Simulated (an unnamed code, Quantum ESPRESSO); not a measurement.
## Zr3WO8 in the doped fluorite structure: how far a computed U hangs on its recipe

Wanted: U for Zr and W in Zr3WO8 in the doped fluorite structure without fitting to experiment, with its cost and its spread between recipes.

Method: functionals named at each step; plane waves, U on orthogonalised atomic orbitals unless named otherwise, collinear spin, no spin–orbit coupling, in Quantum ESPRESSO 7.5.

This account leaves out most program logs.

## Step 1: The structure

The structure is cubic, space group Pm-3m (No. 221). The conventional cell has a = 5.030 Å, b = 5.030 Å, c = 5.030 Å, α = 90.00°, β = 90.00°, γ = 90.00°. Nearest to W lie 8 O at 2.15 Å. Nearest to Zr lie 8 O at 2.19 Å. Nearest to O lie 1 W at 2.15 Å and 3 Zr at 2.19 Å. doped fluorite prototype, lattice typed by the model. Farther neighbours and most contacts between anions are not listed.

This cell was built for the study (doped fluorite prototype, lattice typed by the model), not taken from an experiment.

The cell was relaxed beforehand in the unnamed code under PBEsol, from parallel moments.

## Step 2: The reference order

The response depends on the magnetic state, so a state is chosen first, with a typed U.

One start converged, under PBEsol with U = 2.7 eV on Zr d and U = 1.35 eV on W d, ortho-atomic projectors, Quantum ESPRESSO with GBRV potentials.

pw.in reads:

```
&control
  calculation = 'scf'
  prefix = 'pw'
  outdir = './tmp/'
  pseudo_dir = './pseudo/'
  verbosity = 'low'
/
&system
  ibrav = 0
  nat = 12
  ntyp = 3
  ecutwfc = 45
  ecutrho = 360
  nbnd = 61
  occupations = 'smearing'
  smearing = 'fd'
  degauss = 0.00367493
  nspin = 2
  starting_magnetization(2) = 0.0714
/
&electrons
  conv_thr = 3.0e-08
  electron_maxstep = 120
  mixing_beta = 0.3
  mixing_mode = 'plain'
/
ATOMIC_SPECIES
  Zr 91.2240 Zr.upf
  W 183.8400 W.upf
  O 15.9990 O.upf
CELL_PARAMETERS angstrom
  5.02981782 0.00000000 0.00000000
  0.00000000 5.02981782 0.00000000
  0.00000000 0.00000000 5.02981782
ATOMIC_POSITIONS crystal
  Zr 0.00000000 0.50000000 0.50000000
  Zr 0.50000000 0.00000000 0.50000000
  Zr 0.50000000 0.50000000 0.00000000
  W 0.00000000 0.00000000 0.00000000
  O 0.24699720 0.24699720 0.24699720
  O 0.75300281 0.75300281 0.24699720
  O 0.75300281 0.24699720 0.75300281
  O 0.24699720 0.75300281 0.75300281
  O 0.24699720 0.24699720 0.75300281
  O 0.75300281 0.75300281 0.75300281
  O 0.24699720 0.75300281 0.24699720
  O 0.75300281 0.24699720 0.24699720
K_POINTS automatic
  4 4 4 0 0 0
HUBBARD {ortho-atomic}
U Zr-4d 2.7
U W-5d 1.35
```

Command:

```console
OMP_NUM_THREADS=1 mpirun -n 16 pw.x -nk 16 -in pw.in > pw.out
```

Run time: 44 s. Hardware: 16 MPI ranks of Arm Neoverse N1, shared host; peak memory 2.9 GiB.

Spin moment in the sphere by atom:

```csv
atom,spin moment in the sphere (μB)
W1,1.05
Zr2,0.01
Zr3,0.01
Zr4,0.01
O5,0.01
O6,0.01
O7,0.01
O8,0.01
O9,0.01
O10,0.01
O11,0.01
O12,0.01
```

## Step 3: Reference state for the response (PBEsol, q = 0 alone, QE, GBRV)

The response needs a tightly converged ground state with the Hubbard machinery on and a vanishing or chosen U.

The potential files are GBRV's for PBEsol; pw.x takes the functional from them.

Edit pw.in of step 2 so:

```diff
@@ -13,3 +13,4 @@
   ecutrho = 360
-  nbnd = 61
+  nbnd = 62
+  force_symmorphic = .true.
   occupations = 'smearing'
@@ -18,6 +19,6 @@
   nspin = 2
-  starting_magnetization(2) = 0.0714
+  starting_magnetization(2) = 0.0857
 /
 &electrons
-  conv_thr = 3.0e-08
+  conv_thr = 3.0e-11
   electron_maxstep = 120
@@ -50,3 +51,3 @@
 HUBBARD {ortho-atomic}
-U Zr-4d 2.7
-U W-5d 1.35
+U Zr-4d 1e-08
+U W-5d 1e-08
```

The job ended after 64 s (16 MPI ranks; peak memory 2.9 GiB).

Read from the output:

| Item | Value |
| --- | --- |
| magnetization | 2 μB |
| final state | ferromagnetic |
| largest moment | 1.026 μB |

## Step 4: PBEsol, q = 0 alone, QE, GBRV

The cheapest recipe shifts the site in the one cell. hp.x does this by perturbation theory on a saved ground state with a vanishing U.

hp.in reads:

```
&inputhp
  prefix = 'pw'
  outdir = './tmp/'
  nq1 = 1, nq2 = 1, nq3 = 1
  conv_thr_chi = 1.0e-06
  iverbosity = 2
/
```

Command:

```console
OMP_NUM_THREADS=1 mpirun -n 16 hp.x -nk 16 -in hp.in > hp.out
```

Wall time 11 min (16 MPI ranks); peak memory 4.2 GiB; 2.9 h of CPU time.

Site by site:

```csv
site,electrons,χ₀ (1/eV),χ (1/eV),U (eV)
Zr (site 1 of hp.x),2.149,-0.3125,-0.1645,2.87
Zr (site 2 of hp.x),2.149,-0.3125,-0.1645,2.87
Zr (site 3 of hp.x),2.149,-0.3125,-0.1645,2.87
W (site 4 of hp.x),4.073,-0.3331,-0.1613,3.19
```

For Zr the on-site elements alone give 1/χ₀ − 1/χ = 2.88 eV, and the program reports 2.87 eV from the full matrices.

U on Zr is 2.87 eV. All images of the site are shifted together here, so the value is not converged.

The response is measured on a state that is ferromagnetic, 1.0 μB.

## Step 5: SCF at the computed U (PBEsol+U (2.87/3.19 eV, computed), QE, GBRV)

A last run at the computed value shows what it does to the state.

Edit pw.in of step 3 so:

```diff
@@ -14,3 +14,2 @@
   nbnd = 62
-  force_symmorphic = .true.
   occupations = 'smearing'
@@ -22,3 +21,3 @@
 &electrons
-  conv_thr = 3.0e-11
+  conv_thr = 3.0e-08
   electron_maxstep = 120
@@ -51,3 +50,3 @@
 HUBBARD {ortho-atomic}
-U Zr-4d 1e-08
-U W-5d 1e-08
+U Zr-4d 2.87
+U W-5d 3.19
```

Command:

```console
OMP_NUM_THREADS=1 mpirun -n 16 pw.x -nk 16 -in pw.in > pw.out
```

Elapsed: 49 s, on 16 MPI ranks; peak memory 2.6 GiB; 13 min of CPU time.

This step gave:

* magnetization: 2 μB
* final state: ferromagnetic
* largest moment: 1.082 μB

## Step 6: Reference state for the response (PBEsol, q-mesh 2×2×2, with V, QE, GBRV)

Edit pw.in of step 5 so:

```diff
@@ -14,2 +14,3 @@
   nbnd = 62
+  force_symmorphic = .true.
   occupations = 'smearing'
@@ -21,3 +22,3 @@
 &electrons
-  conv_thr = 3.0e-08
+  conv_thr = 3.0e-11
   electron_maxstep = 120
@@ -50,3 +51,13 @@
 HUBBARD {ortho-atomic}
-U Zr-4d 2.87
-U W-5d 3.19
+V Zr-4d Zr-4d 1 1 1e-08
+V Zr-4d Zr-4d 2 2 1e-08
+V Zr-4d Zr-4d 3 3 1e-08
+V W-5d W-5d 4 4 1e-08
+V O-2p O-2p 5 5 1e-08
+V O-2p O-2p 6 6 1e-08
+V O-2p O-2p 7 7 1e-08
+V O-2p O-2p 8 8 1e-08
+V O-2p O-2p 9 9 1e-08
+V O-2p O-2p 10 10 1e-08
+V O-2p O-2p 11 11 1e-08
+V O-2p O-2p 12 12 1e-08
```

Wall time 67 s (16 MPI ranks); peak memory 3 GiB; 18 min of CPU time.

This step gave:

```
magnetization  : 2 μB
final state    : ferromagnetic
largest moment : 1.026 μB
```

## Step 7: PBEsol, q-mesh 2×2×2, with V, QE, GBRV

With the ligand p shell among the responding shells, the off-diagonal response gives the inter-site V too, and the on-site U can change with the larger space. hp.x does this by perturbation theory on a saved ground state with a vanishing U.

hp.in reads:

```
&inputhp
  prefix = 'pw'
  outdir = './tmp/'
  nq1 = 2, nq2 = 2, nq3 = 2
  conv_thr_chi = 1.0e-06
  iverbosity = 2
/
```

Command:

```console
OMP_NUM_THREADS=1 mpirun -n 16 hp.x -nk 16 -in hp.in > hp.out
```

Wall time 1.5 h (16 MPI ranks); peak memory 4.3 GiB; 23 h of CPU time.

The response of each shell:

```csv
site,electrons,χ₀ (1/eV),χ (1/eV),U (eV)
Zr (site 1 of hp.x),2.149,-0.3124,-0.1646,3.15
Zr (site 2 of hp.x),2.149,-0.3124,-0.1646,3.15
Zr (site 3 of hp.x),2.149,-0.3124,-0.1646,3.15
W (site 4 of hp.x),4.073,-0.3309,-0.1595,3.52
O (site 5 of hp.x),4.821,-0.1763,-0.07056,9.01
O (site 6 of hp.x),4.821,-0.1763,-0.07056,9.01
O (site 7 of hp.x),4.821,-0.1763,-0.07056,9.01
O (site 8 of hp.x),4.821,-0.1763,-0.07056,9.01
O (site 9 of hp.x),4.821,-0.1763,-0.07056,9.01
O (site 10 of hp.x),4.821,-0.1763,-0.07056,9.01
O (site 11 of hp.x),4.821,-0.1763,-0.07056,9.01
O (site 12 of hp.x),4.821,-0.1763,-0.07056,9.01
```

For Zr the on-site elements alone give 1/χ₀ − 1/χ = 2.87 eV, and the program reports 3.15 eV from the full matrices.

Inter-site terms:

```csv
pair,distance (Å),V (eV)
Zr–O,2.19,0.65
```

U on Zr is 3.15 eV. No earlier run differs from this one in a single respect, so no shift is read off.

The response is measured on a state that is ferromagnetic, 1.0 μB.

## Step 8: PBEsol, q-mesh 2×2×2, from U = 3 eV, QE, GBRV

The response is now measured on a state that already has a U. Where the value that comes out equals the one put in, U is self-consistent. hp.x does this by perturbation theory on a saved ground state with the starting U. Its pw.x runs are not shown.

hp.in is that of step 7.

Run time: 63 min. Hardware: 16 MPI ranks; peak memory 4.2 GiB; 17 h of CPU time.

Site by site:

```csv
site,electrons,χ₀ (1/eV),χ (1/eV),U (eV)
Zr (site 1 of hp.x),2.012,-0.2750,-0.1547,2.83
Zr (site 2 of hp.x),2.012,-0.2750,-0.1547,2.83
Zr (site 3 of hp.x),2.012,-0.2750,-0.1547,2.83
W (site 4 of hp.x),3.980,-0.2754,-0.1474,3.15
```

For Zr the on-site elements alone give 1/χ₀ − 1/χ = 2.83 eV, and the program reports 2.83 eV from the full matrices.

Hubbard_parameters.dat:

```text
=-------------------------------------------------------------------------------=

                                 Hubbard U parameters:

       site n.  type  label  spin  new_type  new_label  manifold  Hubbard U (eV)
         1        1   Zr       0      1         Zr         4d       2.8269
         2        1   Zr       0      1         Zr         4d       2.8269
         3        1   Zr       0      1         Zr         4d       2.8269
         4        2   W        1      2         W          5d       3.1545

  =-------------------------------------------------------------------------------=

          chi0 matrix :
   -0.275030    0.001527    0.001527    0.001678    0.000494    0.000076    0.001527    0.001678
    0.000494    0.001527    0.000076    0.001678    0.000097    0.000076    0.000076    0.001678
    0.000494    0.001527    0.001527    0.000071    0.000097    0.000076    0.001527    0.000071
    0.000097    0.001527    0.000076    0.000071    0.000009    0.000076    0.000076    0.000071

    0.001527   -0.275030    0.001527    0.001678    0.000076    0.000494    0.001527    0.001678
    0.001527    0.000494    0.001527    0.000071    0.000076    0.000097    0.001527    0.000071
    0.001527    0.000494    0.000076    0.001678    0.000076    0.000097    0.000076    0.001678
    0.001527    0.000097    0.000076    0.000071    0.000076    0.000009    0.000076    0.000071

    0.001527    0.001527   -0.275030    0.001678    0.001527    0.001527    0.000494    0.000071
    0.000076    0.001527    0.000494    0.001678    0.000076    0.001527    0.000097    0.000071
    0.001527    0.000076    0.000494    0.001678    0.001527    0.000076    0.000097    0.000071
    0.000076    0.000076    0.000097    0.001678    0.000076    0.000076    0.000009    0.000071

    0.001678    0.001678    0.001678   -0.275378    0.001678    0.001678    0.000071    0.000845
    0.001678    0.000071    0.001678    0.000845    0.001678    0.000071    0.000071    0.000065
    0.000071    0.001678    0.001678    0.000845    0.000071    0.001678    0.000071    0.000065
    0.000071    0.000071    0.001678    0.000065    0.000071    0.000071    0.000071    0.000011

    0.000494    0.000076    0.001527    0.001678   -0.275030    0.001527    0.001527    0.001678
    0.000097    0.000076    0.000076    0.001678    0.000494    0.001527    0.000076    0.001678
    0.000097    0.000076    0.001527    0.000071    0.000494    0.001527    0.001527    0.000071
    0.000009    0.000076    0.000076    0.000071    0.000097    0.001527    0.000076    0.000071

    0.000076    0.000494    0.001527    0.001678    0.001527   -0.275030    0.001527    0.001678
    0.000076    0.000097    0.001527    0.000071    0.001527    0.000494    0.001527    0.000071
    0.000076    0.000097    0.000076    0.001678    0.001527    0.000494    0.000076    0.001678
    0.000076    0.000009    0.000076    0.000071    0.001527    0.000097    0.000076    0.000071

    0.001527    0.001527    0.000494    0.000071    0.001527    0.001527   -0.275030    0.001678
    0.000076    0.001527    0.000097    0.000071    0.000076    0.001527    0.000494    0.001678
    0.001527    0.000076    0.000097    0.000071    0.001527    0.000076    0.000494    0.001678
    0.000076    0.000076    0.000009    0.000071    0.000076    0.000076    0.000097    0.001678

    0.001678    0.001678    0.000071    0.000845    0.001678    0.001678    0.001678   -0.275378
    0.001678    0.000071    0.000071    0.000065    0.001678    0.000071    0.001678    0.000845
    0.000071    0.001678    0.000071    0.000065    0.000071    0.001678    0.001678    0.000845
    0.000071    0.000071    0.000071    0.000011    0.000071    0.000071    0.001678    0.000065

    0.000494    0.001527    0.000076    0.001678    0.000097    0.000076    0.000076    0.001678
   -0.275030    0.001527    0.001527    0.001678    0.000494    0.000076    0.001527    0.001678
    0.000097    0.001527    0.000076    0.000071    0.000009    0.000076    0.000076    0.000071
    0.000494    0.001527    0.001527    0.000071    0.000097    0.000076    0.001527    0.000071

    0.001527    0.000494    0.001527    0.000071    0.000076    0.000097    0.001527    0.000071
    0.001527   -0.275030    0.001527    0.001678    0.000076    0.000494    0.001527    0.001678
    0.001527    0.000097    0.000076    0.000071    0.000076    0.000009    0.000076    0.000071
    0.001527    0.000494    0.000076    0.001678    0.000076    0.000097    0.000076    0.001678

    0.000076    0.001527    0.000494    0.001678    0.000076    0.001527    0.000097    0.000071
    0.001527    0.001527   -0.275030    0.001678    0.001527    0.001527    0.000494    0.000071
    0.000076    0.000076    0.000097    0.001678    0.000076    0.000076    0.000009    0.000071
    0.001527    0.000076    0.000494    0.001678    0.001527    0.000076    0.000097    0.000071

    0.001678    0.000071    0.001678    0.000845    0.001678    0.000071    0.000071    0.000065
    0.001678    0.001678    0.001678   -0.275378    0.001678    0.001678    0.000071    0.000845
```

U on Zr is 2.83 eV. No earlier run differs from this one in a single respect, so no shift is read off.

The response is measured on a state that is ferromagnetic, 1.1 μB.

## Step 9: PBEsol, q-mesh 2×2×2, atomic projectors, QE, GBRV

The orbitals on which electrons are counted define U, so another set of projectors gives another number. hp.x does this by perturbation theory on a saved ground state with a vanishing U. Its pw.x runs are not shown.

hp.in is that of step 8.

Wall time 70 min (16 MPI ranks); peak memory 4.2 GiB; 15 h of CPU time.

Bare and screened response, and U:

```csv
site,electrons,χ₀ (1/eV),χ (1/eV),U (eV)
Zr (site 1 of hp.x),4.288,-0.3996,-0.2381,1.70
Zr (site 2 of hp.x),4.288,-0.3996,-0.2381,1.70
Zr (site 3 of hp.x),4.288,-0.3996,-0.2381,1.70
W (site 4 of hp.x),5.621,-0.3629,-0.2006,2.23
```

For Zr the on-site elements alone give 1/χ₀ − 1/χ = 1.70 eV, and the program reports 1.70 eV from the full matrices.

Hubbard_parameters.dat:

```text
=-------------------------------------------------------------------------------=

                                 Hubbard U parameters:

       site n.  type  label  spin  new_type  new_label  manifold  Hubbard U (eV)
         1        1   Zr       0      1         Zr         4d       1.6970
         2        1   Zr       0      1         Zr         4d       1.6970
         3        1   Zr       0      1         Zr         4d       1.6970
         4        2   W        1      2         W          5d       2.2263

  =-------------------------------------------------------------------------------=

          chi0 matrix :
   -0.399643    0.001255    0.001255    0.003867    0.000292   -0.000068    0.001255    0.003867
    0.000292    0.001255   -0.000068    0.003867   -0.000131   -0.000068   -0.000068    0.003867
    0.000292    0.001255    0.001255    0.001046   -0.000131   -0.000068    0.001255    0.001046
   -0.000131    0.001255   -0.000068    0.001046   -0.001196   -0.000068   -0.000068    0.001046

    0.001255   -0.399643    0.001255    0.003867   -0.000068    0.000292    0.001255    0.003867
    0.001255    0.000292    0.001255    0.001046   -0.000068   -0.000131    0.001255    0.001046
    0.001255    0.000292   -0.000068    0.003867   -0.000068   -0.000131   -0.000068    0.003867
    0.001255   -0.000131   -0.000068    0.001046   -0.000068   -0.001196   -0.000068    0.001046

    0.001255    0.001255   -0.399643    0.003867    0.001255    0.001255    0.000292    0.001046
   -0.000068    0.001255    0.000292    0.003867   -0.000068    0.001255   -0.000131    0.001046
    0.001255   -0.000068    0.000292    0.003867    0.001255   -0.000068   -0.000131    0.001046
   -0.000068   -0.000068   -0.000131    0.003867   -0.000068   -0.000068   -0.001196    0.001046

    0.003867    0.003867    0.003867   -0.362859    0.003867    0.003867    0.001046    0.000568
    0.003867    0.001046    0.003867    0.000568    0.003867    0.001046    0.001046   -0.000033
    0.001046    0.003867    0.003867    0.000568    0.001046    0.003867    0.001046   -0.000033
    0.001046    0.001046    0.003867   -0.000033    0.001046    0.001046    0.001046   -0.001280

    0.000292   -0.000068    0.001255    0.003867   -0.399643    0.001255    0.001255    0.003867
   -0.000131   -0.000068   -0.000068    0.003867    0.000292    0.001255   -0.000068    0.003867
   -0.000131   -0.000068    0.001255    0.001046    0.000292    0.001255    0.001255    0.001046
   -0.001196   -0.000068   -0.000068    0.001046   -0.000131    0.001255   -0.000068    0.001046

   -0.000068    0.000292    0.001255    0.003867    0.001255   -0.399643    0.001255    0.003867
   -0.000068   -0.000131    0.001255    0.001046    0.001255    0.000292    0.001255    0.001046
   -0.000068   -0.000131   -0.000068    0.003867    0.001255    0.000292   -0.000068    0.003867
   -0.000068   -0.001196   -0.000068    0.001046    0.001255   -0.000131   -0.000068    0.001046

    0.001255    0.001255    0.000292    0.001046    0.001255    0.001255   -0.399643    0.003867
   -0.000068    0.001255   -0.000131    0.001046   -0.000068    0.001255    0.000292    0.003867
    0.001255   -0.000068   -0.000131    0.001046    0.001255   -0.000068    0.000292    0.003867
   -0.000068   -0.000068   -0.001196    0.001046   -0.000068   -0.000068   -0.000131    0.003867

    0.003867    0.003867    0.001046    0.000568    0.003867    0.003867    0.003867   -0.362859
    0.003867    0.001046    0.001046   -0.000033    0.003867    0.001046    0.003867    0.000568
    0.001046    0.003867    0.001046   -0.000033    0.001046    0.003867    0.003867    0.000568
    0.001046    0.001046    0.001046   -0.001280    0.001046    0.001046    0.003867   -0.000033

    0.000292    0.001255   -0.000068    0.003867   -0.000131   -0.000068   -0.000068    0.003867
   -0.399643    0.001255    0.001255    0.003867    0.000292   -0.000068    0.001255    0.003867
   -0.000131    0.001255   -0.000068    0.001046   -0.001196   -0.000068   -0.000068    0.001046
    0.000292    0.001255    0.001255    0.001046   -0.000131   -0.000068    0.001255    0.001046

    0.001255    0.000292    0.001255    0.001046   -0.000068   -0.000131    0.001255    0.001046
    0.001255   -0.399643    0.001255    0.003867   -0.000068    0.000292    0.001255    0.003867
    0.001255   -0.000131   -0.000068    0.001046   -0.000068   -0.001196   -0.000068    0.001046
    0.001255    0.000292   -0.000068    0.003867   -0.000068   -0.000131   -0.000068    0.003867

   -0.000068    0.001255    0.000292    0.003867   -0.000068    0.001255   -0.000131    0.001046
    0.001255    0.001255   -0.399643    0.003867    0.001255    0.001255    0.000292    0.001046
   -0.000068   -0.000068   -0.000131    0.003867   -0.000068   -0.000068   -0.001196    0.001046
    0.001255   -0.000068    0.000292    0.003867    0.001255   -0.000068   -0.000131    0.001046

    0.003867    0.001046    0.003867    0.000568    0.003867    0.001046    0.001046   -0.000033
    0.003867    0.003867    0.003867   -0.362859    0.003867    0.003867    0.001046    0.000568
```

U on Zr is 1.70 eV. No earlier run differs from this one in a single respect, so no shift is read off.

The response is measured on a state that is ferromagnetic, 1.0 μB.

## Step 10: Side by side

```csv
run,k-mesh,state of the response,U(Zr) (eV),U(W) (eV),largest moment at that U (μB),CPU time
"PBEsol, q = 0 alone, QE, GBRV",4×4×4,"ferromagnetic, 1.0 μB",2.87,3.19,1.08,3.2 h
"PBEsol, q-mesh 2×2×2, with V, QE, GBRV",4×4×4,"ferromagnetic, 1.0 μB",3.15,3.52,-,24 h
"PBEsol, q-mesh 2×2×2, from U = 3 eV, QE, GBRV",4×4×4,"ferromagnetic, 1.1 μB",2.83,3.15,1.08,17 h
"PBEsol, q-mesh 2×2×2, atomic projectors, QE, GBRV",4×4×4,"ferromagnetic, 1.0 μB",1.70,2.23,1.06,16 h
```

## Step 11: What came out

```yaml
v_to_the_nearest_ligands_q_mesh_2x2x2: 0.65 eV
range_of_u_zr_over_these_recipes: 1.70 to 3.15 eV
```

In words: Linear response puts U for Zr in Zr3WO8 in the doped fluorite structure at 2.9 eV (PBEsol, q = 0 alone, QE, GBRV), and the recipes tried spread from 1.7 to 3.2 eV. With q = 0 alone hp.x shifts all images of a site together, so that value is not converged; nor was the finest mesh tested against a denser one. As a rule V settles more slowly with the mesh of wavevectors than U does. The magnetic states on which the responses were measured: ferromagnetic, 1.0 μB and ferromagnetic, 1.1 μB; 1 start finished among the 1 run to choose the order. The cell was built from a prototype and relaxed; a distortion that needs a larger cell, or another structure that the compound may prefer, is not captured.

[Logs and program files are shortened in this print: banners, set-up blocks, solver, clock and traceback lines can be left out without a mark of their own.]

[Logs are printed without paths, hosts, clocks, repeated set-up lines and the standing remarks that a program may print on its own settings, such as how far it seeks lower states.]

[Hosts, paths, dates, database ids (printed as entryN), source tags and the programs' standing remarks are cut or masked in the printed files.]

[Where a cell is said to come from a database of computed structures, the database is the Materials Project.]
